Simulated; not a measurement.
# Antifluorite-type Li2O, size series (96 atoms): a short ab initio trajectory

Wanted: a short trajectory of antifluorite-type Li2O, size series (96 atoms) with its pair distributions.

Method: Kohn-Sham DFT, PBE, PAW (set soft_2), plane waves.

This is a report of a sequence of runs, with most program output left out.

## Step 1: The starting structure

The cell holds 96 atoms: 32 O and 64 Li. Cell: a = 9.220 Å, b = 9.220 Å, c = 9.220 Å, α = 90.0°, β = 90.0°, γ = 90.0°. It derives from Li2O (fluorite-type), repeated 2×2×2. Antifluorite-type Li2O (a = 4.61 Å), 2 x 2 x 2 conventional cells; every coordinate displaced by a Gaussian of 0.03 Å.

Before any run, some limits are plain. Only the Γ point is sampled, in a cell whose shortest periodic width is 9 Å.

## Step 2: Dynamics at 600 K

A Nosé–Hoover thermostat steers the temperature while disturbing the dynamics little. The time step is 1.0 fs.

input.yaml

```yaml
crystal:
  lattice:
    - [9.22, 0.0, 0.0]
    - [0.0, 9.22, 0.0]
    - [0.0, 0.0, 9.22]
  atoms:
    - { symbol: O, position: [0.99673, 0.00358, 0.00283] }
    - { symbol: Li, position: [0.12332, 0.12752, 0.13041] }
    - { symbol: Li, position: [0.37912, 0.37608, 0.37422] }
    - { symbol: O, position: [0.00208, 0.24535, 0.24943] }
    - { symbol: Li, position: [0.12365, 0.37147, 0.37718] }
    - { symbol: Li, position: [0.37206, 0.11852, 0.12259] }
    - { symbol: O, position: [0.2525, 0.00186, 0.2461] }
    - { symbol: Li, position: [0.36604, 0.11473, 0.37722] }
    - { symbol: Li, position: [0.12033, 0.37229, 0.1179] }
    - { symbol: O, position: [0.25366, 0.24914, 0.99943] }
    - { symbol: Li, position: [0.37702, 0.37543, 0.1227] }
    - { symbol: Li, position: [0.12518, 0.125, 0.36779] }
    - { symbol: O, position: [0.0073, 0.0015, 0.50371] }
    - { symbol: Li, position: [0.12851, 0.12671, 0.62414] }
    - { symbol: Li, position: [0.37749, 0.37256, 0.87084] }
    - { symbol: O, position: [0.99256, 0.24749, 0.74806] }
    - { symbol: Li, position: [0.12388, 0.37879, 0.88127] }
    - { symbol: Li, position: [0.37968, 0.1286, 0.62845] }
    - { symbol: O, position: [0.24875, 0.00525, 0.7488] }
    - { symbol: Li, position: [0.36826, 0.12395, 0.87296] }
    - { symbol: Li, position: [0.12908, 0.37479, 0.62567] }
    - { symbol: O, position: [0.25201, 0.24672, 0.50058] }
    - { symbol: Li, position: [0.37357, 0.37215, 0.62689] }
    - { symbol: Li, position: [0.12745, 0.12289, 0.87986] }
    - { symbol: O, position: [0.00192, 0.50141, 0.99323] }
    - { symbol: Li, position: [0.12571, 0.62366, 0.11906] }
    - { symbol: Li, position: [0.37537, 0.87322, 0.37307] }
    - { symbol: O, position: [0.99992, 0.75289, 0.24892] }
    - { symbol: Li, position: [0.12344, 0.87489, 0.37916] }
    - { symbol: Li, position: [0.37416, 0.63133, 0.12352] }
    - { symbol: O, position: [0.25534, 0.49752, 0.24646] }
    - { symbol: Li, position: [0.36911, 0.6229, 0.37395] }
    - { symbol: Li, position: [0.12226, 0.87672, 0.12123] }
    - { symbol: O, position: [0.25069, 0.74911, 0.00141] }
    - { symbol: Li, position: [0.37945, 0.87856, 0.12396] }
    - { symbol: Li, position: [0.12657, 0.62106, 0.38102] }
    - { symbol: O, position: [0.99865, 0.49366, 0.49829] }
    - { symbol: Li, position: [0.1304, 0.62634, 0.6262] }
    - { symbol: Li, position: [0.37049, 0.87104, 0.87664] }
    - { symbol: O, position: [0.99645, 0.75517, 0.74733] }
    - { symbol: Li, position: [0.13059, 0.87144, 0.87565] }
    - { symbol: Li, position: [0.37397, 0.62666, 0.62641] }
    - { symbol: O, position: [0.24998, 0.50282, 0.75144] }
    - { symbol: Li, position: [0.37339, 0.62726, 0.87332] }
    - { symbol: Li, position: [0.12226, 0.87296, 0.6284] }
    - { symbol: O, position: [0.25092, 0.75247, 0.50237] }
    - { symbol: Li, position: [0.3765, 0.87523, 0.62783] }
    - { symbol: Li, position: [0.12899, 0.62599, 0.87919] }
    - { symbol: O, position: [0.50263, 0.00115, 0.0023] }
    - { symbol: Li, position: [0.62204, 0.12761, 0.13222] }
    - { symbol: Li, position: [0.87312, 0.37242, 0.37057] }
    - { symbol: O, position: [0.49827, 0.25108, 0.24524] }
    - { symbol: Li, position: [0.61801, 0.37311, 0.37873] }
    - { symbol: Li, position: [0.87645, 0.12406, 0.12756] }
    - { symbol: O, position: [0.75848, 0.00187, 0.25127] }
    - { symbol: Li, position: [0.87236, 0.12, 0.37139] }
    - { symbol: Li, position: [0.62282, 0.37025, 0.12115] }
    - { symbol: O, position: [0.75206, 0.25125, 0.99791] }
    - { symbol: Li, position: [0.87175, 0.37391, 0.12722] }
    - { symbol: Li, position: [0.62674, 0.12378, 0.37767] }
    - { symbol: O, position: [0.50033, 0.99566, 0.49875] }
    - { symbol: Li, position: [0.62423, 0.12533, 0.6219] }
    - { symbol: Li, position: [0.87532, 0.37611, 0.87465] }
    - { symbol: O, position: [0.49317, 0.2529, 0.75257] }
    - { symbol: Li, position: [0.62675, 0.37704, 0.87816] }
    - { symbol: Li, position: [0.87675, 0.12459, 0.62351] }
    - { symbol: O, position: [0.75145, 0.99642, 0.74717] }
    - { symbol: Li, position: [0.87896, 0.12577, 0.8814] }
    - { symbol: Li, position: [0.62602, 0.37457, 0.62342] }
    - { symbol: O, position: [0.75585, 0.25014, 0.50112] }
    - { symbol: Li, position: [0.87475, 0.37184, 0.62155] }
    - { symbol: Li, position: [0.62206, 0.12583, 0.87035] }
    - { symbol: O, position: [0.49618, 0.49562, 0.00179] }
    - { symbol: Li, position: [0.62596, 0.62679, 0.12571] }
    - { symbol: Li, position: [0.87472, 0.87141, 0.37294] }
    - { symbol: O, position: [0.49472, 0.75241, 0.24963] }
    - { symbol: Li, position: [0.62539, 0.87302, 0.37484] }
    - { symbol: Li, position: [0.87805, 0.62229, 0.12354] }
    [... 12 atom lines left out ...]
    - { symbol: O, position: [0.74778, 0.49458, 0.75106] }
    - { symbol: Li, position: [0.87251, 0.629, 0.87] }
    - { symbol: Li, position: [0.62723, 0.87151, 0.62429] }
    - { symbol: O, position: [0.74986, 0.74928, 0.49522] }
    - { symbol: Li, position: [0.87587, 0.8762, 0.62252] }
    - { symbol: Li, position: [0.6256, 0.62661, 0.87265] }
kpoints:
  mp_grid: { grid: [1, 1, 1] }
hamiltonian:
  xc: pbe
scf:
  occupations: { method: fixed }
output:
  forces: true
md:
  timestep: 1.0
  n_steps: 400
  ensemble: nvt_nose_hoover
  temperature: 600
  initial_velocities: maxwell_boltzmann
  seed: 1655
```

The run is started by

```sh
$ dft run input.yaml --threads 4 --pin off --max-ram 8192MiB --backend cpu --events-out ev --progress --plain --runs-dir out
```

Run time: 17 min. Hardware: 4 threads of Arm Neoverse V2, shared host; peak memory 0.93 GiB; 64 min of CPU time.

The program notes that it switched symmetry off.

The trajectory, sampled:

```csv
time (fs),T (K),potential (meV/atom),conserved (meV/atom)
0.0,600,0.0,0.00
27.0,321,36.5,0.05
53.0,341,37.9,0.07
80.0,401,34.8,0.07
107.0,389,39.9,0.08
133.0,330,51.4,0.10
160.0,426,43.9,0.09
187.0,479,42.5,0.08
213.0,365,62.1,0.12
240.0,518,48.5,0.11
267.0,470,60.2,0.11
293.0,567,53.1,0.10
320.0,549,61.0,0.12
347.0,567,63.9,0.12
373.0,649,58.3,0.12
400.0,590,70.3,0.13
```

Mean square displacement from the first frame to the last: O 0.026 Å², Li 0.053 Å².

Table of mean square displacement by time lag:

```csv
time lag (fs),Li (Å²),O (Å²)
1.0,1.7e-4,6.9e-5
9.0,0.0126,0.00532
17.0,0.0387,0.0171
25.0,0.0661,0.0316
34.0,0.0855,0.0459
42.0,0.0890,0.0534
50.0,0.0840,0.0547
59.0,0.0771,0.0499
67.0,0.0752,0.0425
75.0,0.0778,0.0350
83.0,0.0822,0.0296
92.0,0.0854,0.0276
100.0,0.0848,0.0290
108.0,0.0810,0.0323
117.0,0.0740,0.0358
125.0,0.0661,0.0371
133.0,0.0576,0.0362
141.0,0.0500,0.0335
150.0,0.0446,0.0300
158.0,0.0444,0.0280
166.0,0.0491,0.0280
175.0,0.0596,0.0303
183.0,0.0705,0.0339
191.0,0.0792,0.0376
200.0,0.0829,0.0405
```

Over the second half of 400 fs the temperature averages 527 K, rising from about 467 to 581 K (means over the first and last quarter of that half). The conserved energy stays within 0.15 meV/atom, peak to peak. From first frame to last Li has the largest mean square displacement, 0.053 Å² at the end; the farthest move is 0.45 Å. The count of bonds goes from 256 in the first frame to 255 in the last, by one set of cutoffs: 1 pairs passed out of them and 0 came within. The run spans 0.40 ps, too short for its means to be equilibrium values.

## Step 3: Local order late in the run

The g(r) is a mean over the second half; what follows it is taken at the last frame.

Density 2.03 g/cm³, 8.164 Å³ an atom.

Mean of 14 frames. g(r), total and by pair (bins of 0.2 Å):

```csv
r (Å),total,Li-Li,Li-O,O-O
1.60,0.01,0.00,0.02,0.00
1.80,1.12,0.00,2.53,0.00
2.00,2.54,0.27,5.46,0.00
2.20,1.81,2.43,1.65,0.00
2.40,1.15,2.44,0.15,0.00
2.60,0.17,0.36,0.01,0.00
2.80,0.04,0.09,0.00,0.00
3.00,0.51,0.94,0.00,0.82
3.20,1.77,2.38,0.00,6.46
3.40,1.22,1.75,0.11,3.56
3.60,0.87,0.42,1.50,0.18
3.80,2.14,0.66,4.17,0.00
4.00,1.42,1.15,2.05,0.00
4.20,0.32,0.52,0.19,0.01
4.40,0.20,0.35,0.00,0.41
4.60,0.56,0.74,0.06,1.81
4.80,0.73,0.61,0.90,0.51
5.00,1.68,1.41,2.37,0.01
5.20,1.40,1.99,1.17,0.02
5.40,0.77,1.37,0.14,0.90
5.60,1.25,1.70,0.10,4.01
5.80,1.24,1.12,1.10,2.29
6.00,1.11,0.22,2.25,0.13
6.20,0.44,0.14,0.85,0.06
6.40,0.42,0.53,0.13,1.15
6.60,0.96,0.81,1.00,1.40
6.80,1.75,1.34,2.54,0.14
7.00,1.29,1.57,1.29,0.24
```

Bonds by pair of elements; cutoffs follow the first minimum of g(r), held within bounds set by covalent radii, and pairs that aren't listed don't count as bonded:

```csv
pair A-B,cutoff (Å),bonds,mean length (Å),spread (Å),shortest (Å),B about A,A about B
Li-O,2.58,255,2.00,0.135,1.73,3.98,7.97
```

How many atoms have how many bonded neighbours:

```csv
element,mean,3,4,7,8
Li,3.98,1,63,0,0
O,7.97,0,0,1,31
```

Bond angles, per cent of each kind in bins of 5°:

```csv
angle (°),Li-O-Li,O-Li-O
55–60,0.6,0.0
60–65,5.0,0.0
65–70,14.1,0.0
70–75,15.1,0.0
75–80,6.6,0.0
80–85,1.6,0.0
85–90,0.1,0.0
90–95,0.3,0.0
95–100,2.9,5.8
100–105,6.8,22.8
105–110,13.4,25.2
110–115,10.6,29.4
115–120,6.8,11.3
120–125,1.7,3.7
125–130,0.3,1.8
130–135,0.0,0.0
135–140,0.0,0.0
140–145,0.0,0.0
145–150,0.0,0.0
150–155,0.0,0.0
155–160,0.3,0.0
160–165,1.0,0.0
165–170,4.3,0.0
170–175,5.6,0.0
175–180,3.0,0.0
```

Bond angles (no mean is given where the spread exceeds 20°):

```csv
angle,count,mean (°),spread (°)
Li-O-Li,889,-,-
O-Li-O,381,109,6.4
```

Bond length by coordination (bonds to H left out):

```csv
element,coordination,atoms,mean bond length (Å)
Li,3,1,1.98
Li,4,63,2.00
O,7,1,1.95
O,8,31,2.01
```

First main peaks of g(r), for some of the pairs, lie near 2.32 Å (Li-Li), 1.97 Å (Li-O) and 3.23 Å (O-O). With the cutoffs above, 98 % of Li atoms have 4 and 97 % of O atoms have 8 bonded neighbours.

(Part 1 of 2 ends here.)

[Logs are printed without paths, hosts, clocks, repeated set-up lines and the standing remarks that a program may print on its own settings, such as how far it seeks lower states.]

[Hosts, paths, dates, database ids (printed as entryN), source tags and the programs' standing remarks are cut or masked in the printed files.]
